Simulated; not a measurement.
# Sn on Al(100), ontop start, 2x2 cell: work function, bands and core levels, part 3 of 3

Wanted: core-level shifts and unfolded surface bands for Sn on Al(100), ontop start, 2x2 cell. Spin–orbit coupling is left out of the bands throughout.

DFT, PBE, plane-wave PAW, default files, scalar-relativistic.

So far, work function, upper face (eV): step 2 (the clean face) 4.27; step 3 (relaxing the atoms) 4.22; step 4 (layer-resolved bands, DOS and potential) 4.22.

In doubt: too few empty bands were carried (step 7), so the values of those runs are not to be relied on.

**6. Density and potential on the grid**

The density, the localisation function and the potential are written on the grid, to look at the bonding.

input.yaml reads:

```yaml
crystal:
  lattice:
    - [5.713422792, 0.0, 0.0]
    - [0.0, 5.713422792, 0.0]
    - [0.0, 0.0, 25.63]
  atoms:
    - { symbol: Sn, position: [0.2462853272, 0.0, 0.6929543407] }
    - { symbol: Al, position: [-0.0120938236, 0.0, 0.6037132966] }
    - { symbol: Al, position: [0.5040331786, 0.0, 0.6036375884] }
    - { symbol: Al, position: [3.49533e-05, 0.5, 0.6146211306] }
    - { symbol: Al, position: [0.4975306736, 0.5, 0.6138428209] }
    - { symbol: Al, position: [0.24743062, 0.253943779, 0.5290217859] }
    - { symbol: Al, position: [0.7480526338, 0.2549933979, 0.5290732616] }
    - { symbol: Al, position: [0.24743062, 0.746056221, 0.5290217859] }
    - { symbol: Al, position: [0.7480526338, 0.7450066021, 0.5290732616] }
    - { symbol: Al, position: [0.0, 0.0, 0.450253609] }
    - { symbol: Al, position: [0.5, 0.0, 0.450253609] }
    - { symbol: Al, position: [0.0, 0.5, 0.450253609] }
    - { symbol: Al, position: [0.5, 0.5, 0.450253609] }
    - { symbol: Al, position: [0.25, 0.25, 0.371439719] }
    - { symbol: Al, position: [0.75, 0.25, 0.371439719] }
    - { symbol: Al, position: [0.25, 0.75, 0.371439719] }
    - { symbol: Al, position: [0.75, 0.75, 0.371439719] }
    - { symbol: Al, position: [0.0, 0.0, 0.292625829] }
    - { symbol: Al, position: [0.5, 0.0, 0.292625829] }
    - { symbol: Al, position: [0.0, 0.5, 0.292625829] }
    - { symbol: Al, position: [0.5, 0.5, 0.292625829] }
kpoints:
  mp_grid: { grid: [8, 8, 1] }
scf:
  occupations: { method: fermi_dirac, width: 0.05 }
  n_extra_bands: 16
hamiltonian:
  xc: pbe
  pseudopotentials: { kind: paw }
output:
  forces: true
  write_density: true
  write_potential: true
  elf: true
  volumetric_format: npy
efield:
  axis: 3
  dipole_correction: true
```

On the command line:

```
$ dft run input.yaml --threads 4 --pin off --max-ram 12288MiB --backend cpu --events-out ev --progress --plain --runs-dir out
```

Wall time 40 s (4 threads of Arm Neoverse V1, shared host); peak memory 1.8 GiB; 2.6 min of CPU time.

Valence density in the ca plane at fractional y = 0.000, with atoms of Sn and Al within 0.2 Å of it. It is the smooth field of the valence electrons, not physical close to the nuclei.

Ten steps, logarithmic in the rise over the least value, from '0' (0 e/Å³) to '9' (12 e/Å³), each cell a mean:
```
11111211112111112111121110000000000000000000
11111221122111122211111000000000000000000000
11111222222111122222110000000000000000000000
22222222222111222222110000000000000000000000
11111222222111122222110000000000000000000000
11111221122111112211111000000000000000000000
11111211112111112111121110000000000000000000
11111211112111112101122111110000000000000000
11111211112111112111222334321000000000000000
11111222222111122222223567632100000000000000
22222222222111222222223699852100000000000000
22222222222111222222223699852100000000000000
11111222222111122222223577632100000000000000
11111211112111112111222334321000000000000000
11111210012111112101122221110000000000000000
```
Columns run along c (16.0 Å, from fractional 0.34 to 0.97 of the cell), rows up along a (5.7 Å). Atoms in or near the plane, at fractional coordinates: Sn at (0.69, 0.25), Al at (0.60, 0.99), Al at (0.60, 0.50), Al at (0.45, 0.00), Al at (0.45, 0.50).

Electrostatic potential energy in the ca plane at fractional y = 0.000, with atoms of Sn and Al within 0.2 Å of it. With pseudopotentials it is smooth inside the atoms' cores, unlike the true potential.

Ten even steps from '0' (-16 eV) to '9' (5 eV), each cell a mean:
```
78887303302788872043037899999999999999999999
88887510015888875000158999999999999999999999
87778765567887787544579999999999999999999999
87778877778877788766789999999999999999999999
87788764467887787544689999999999999999999999
88887510015788875100168999999999999999999999
78887303302788872033037899999999999999999999
78987204402789872054037777789999999999999999
78887401104788874010046421368999999999999999
88888742246888886422464034127999999999999999
87778876678887788777761399805899999999999999
87778876678877788777761399805899999999999999
88888742246888887433563045217999999999999999
78887400104788874000056310268999999999999999
78987204502789872044037776789999999999999999
```
Columns run along c (16.0 Å, from fractional 0.34 to 0.97 of the cell; values clipped at the 3rd and 97th percentile), rows up along a (5.7 Å). Atoms in or near the plane, at fractional coordinates: Sn at (0.69, 0.25), Al at (0.60, 0.99), Al at (0.60, 0.50), Al at (0.45, 0.00), Al at (0.45, 0.50).

ELF in the ca plane at fractional y = 0.000, with atoms of Sn and Al within 0.2 Å of it. It is the smooth field of the valence electrons, not physical close to the nuclei.

Values, 8 rows by 16 columns, each cell a mean:
```
0.39 0.43 0.30 0.36 0.37 0.43 0.26 0.43 0.52 0.35 0.34 0.13 0.01 0.00 0.00 0.00
0.57 0.56 0.61 0.61 0.53 0.53 0.70 0.65 0.22 0.04 0.02 0.00 0.00 0.00 0.00 0.00
0.53 0.54 0.58 0.59 0.51 0.51 0.65 0.63 0.27 0.07 0.04 0.01 0.00 0.00 0.00 0.00
0.34 0.40 0.22 0.28 0.34 0.41 0.20 0.40 0.58 0.43 0.46 0.20 0.02 0.00 0.00 0.00
0.39 0.43 0.30 0.36 0.36 0.46 0.28 0.55 0.48 0.42 0.72 0.54 0.10 0.00 0.00 0.00
0.57 0.57 0.61 0.62 0.52 0.58 0.57 0.59 0.21 0.13 0.66 0.69 0.17 0.01 0.00 0.00
0.53 0.54 0.57 0.60 0.49 0.56 0.54 0.62 0.26 0.19 0.67 0.67 0.16 0.01 0.00 0.00
0.34 0.40 0.23 0.29 0.33 0.43 0.23 0.50 0.54 0.46 0.71 0.48 0.08 0.00 0.00 0.00
```
Columns run along c (16.0 Å, from fractional 0.34 to 0.97 of the cell), rows up along a (5.7 Å). Atoms in or near the plane, at fractional coordinates: Sn at (0.69, 0.25), Al at (0.60, 0.99), Al at (0.60, 0.50), Al at (0.45, 0.00), Al at (0.45, 0.50).

**7. Other settings**

This step: DFT, PBE, plane-wave PAW, default files, scalar-relativistic; changed: kpoints.mp_grid.grid = [6, 6, 1], scf.convergence.dr2_threshold = 1e-08, scf.n_extra_bands = 1.

Other settings are tried.

Edit input.yaml of step 6 so:

```diff
@@ -28,6 +28,7 @@
 kpoints:
-  mp_grid: { grid: [8, 8, 1] }
+  mp_grid: { grid: [6, 6, 1] }
 scf:
   occupations: { method: fermi_dirac, width: 0.05 }
-  n_extra_bands: 16
+  n_extra_bands: 1
+  convergence: { dr2_threshold: 1.0e-08 }
 hamiltonian:
@@ -37,6 +38,15 @@
   forces: true
-  write_density: true
   write_potential: true
-  elf: true
-  volumetric_format: npy
+  volumetric_format: []
+  dos:
+    projected:
+      site_lists:
+        adsorbate: [0]
+        layer_1: [1, 2, 3, 4]
+        layer_2: [5, 6, 7, 8]
+        layer_3: [9, 10, 11, 12]
+        other_layers: [13, 14, 15, 16, 17, 18, 19, 20]
+    de: 0.05
+    e_range: [-30, 12]
+    method: { smearing: { sigma: 0.15, scheme: gaussian } }
 efield:
```

Run time: 22 s. Hardware: 4 threads; peak memory 1.4 GiB; 85 s of CPU time.

Residual by cycle:

cycle, log10 residual and a bar from the least value:
```
        1        0.3 ##############################
        2        0.4 ##############################
        3       -1.1 #########################
        4       -2.0 ######################
        5       -2.8 ###################
        6       -3.8 ###############
        7       -4.0 ###############
        8       -5.8 #########
        9       -6.7 #####
       10       -7.6 ##
       11       -8.2
```

The run finished with changed settings (kpoints.mp_grid.grid = [6, 6, 1], scf.convergence.dr2_threshold = 1e-08 and scf.n_extra_bands = 1); it serves as a test.

The two runs compared:

| quantity | this run | sound run | difference |
| --- | --- | --- | --- |
| free energy (eV) | -16770.28 | -16770.35 | 0.0634 |
| energy at zero smearing (eV) | -16770.26 | -16770.31 | 0.0484 |
| smearing term TS (eV) | 0.046367 | 0.076480 | -0.0301 |
| Fermi energy (eV) | 1.1196 | 1.0782 | 0.0414 |
| gap by band count (eV) | -0.69113 | -0.91493 | 0.224 |
| DOS at the Fermi level (states/eV/cell) | 5.84 | 9.1209 | -3.28 |
| work function, upper face (eV) | 4.1459 | 4.2249 | -0.0790 |
| work function, lower face (eV) | 4.2569 | 4.3059 | -0.0490 |

One result that differs is the gap by band count, -0.691 eV against -0.915 eV.

**8. What came out**

- work function: 4.22 eV (other face 4.31 eV)
- change from the clean face: -0.05 eV
- Al core shifts among the listed atoms, from the last listed one: -0.20 to +0.06 eV

What this shows: The Fermi level of Sn on Al(100), ontop start, 2x2 cell lies 4.22 eV (other face 4.31 eV) below the vacuum, a change of -0.05 eV from the clean face. Only the strongest levels a point were stored, too few to count surface states. The group slid 1.4 Å sideways from its starting site. After relaxation Sn1 stands 2.15 Å above the top layer, bonded to 2 Al atoms at 2.72 Å. The bare lower face differs from the lower face of the clean 1×1 slab by 0.02 eV, a measure of the error from mesh and slab. Core shifts: Al -0.20 to +0.06 eV. Among the sites run, the most bound Al 2p level is that of Al5 (layer 1), bonded to 8 Al; the least bound, 0.25 eV shallower, that of Al2 (layer 1), bonded to 8 Al and 1 Sn. At 21.2 eV the valence spectrum has its highest listed peaks within 10.8 eV at 0.8 eV (Sn 5p) and 1.3 eV (Sn 5p). At 1486.7 eV the valence spectrum has its highest listed peaks within 13 eV at 0.8 eV (Al 3s), 1.4 eV (Al 3s), 2.4 eV (Al 3s), 3.0 eV (Al 3s) and 7.2 eV (Al 3s), and the deeper Sn 4d line at 21.3 eV is higher still (without the spin–orbit splitting that a measurement shows). The shell named is the one with most of the intensity, cross sections included, not always the one with most states there. In the main run, from 1486.7 eV towards hard X-rays the Al 3s share grows by 14 points, as its cross section falls more slowly with photon energy than those of the shells it gains on. Semilocal functionals put filled localised shells such as Sn 4d too near the top of the filled states. Spin–orbit coupling is left out, which matters for the heavy atoms here. The slab's own atoms span 8.3 Å, so bulk bands appear as a few quantum-well levels, and states of the two faces can mix.

[Logs are printed without paths, hosts, clocks, repeated set-up lines and the standing remarks that a program may print on its own settings, such as how far it seeks lower states.]

[Hosts, paths, dates, database ids (printed as entryN), source tags and the programs' standing remarks are cut or masked in the printed files.]

[Maps of the electrostatic potential energy from the program leave out the sawtooth potential of an applied field or a dipole correction, so their vacuum need not be flat; work functions include it.]
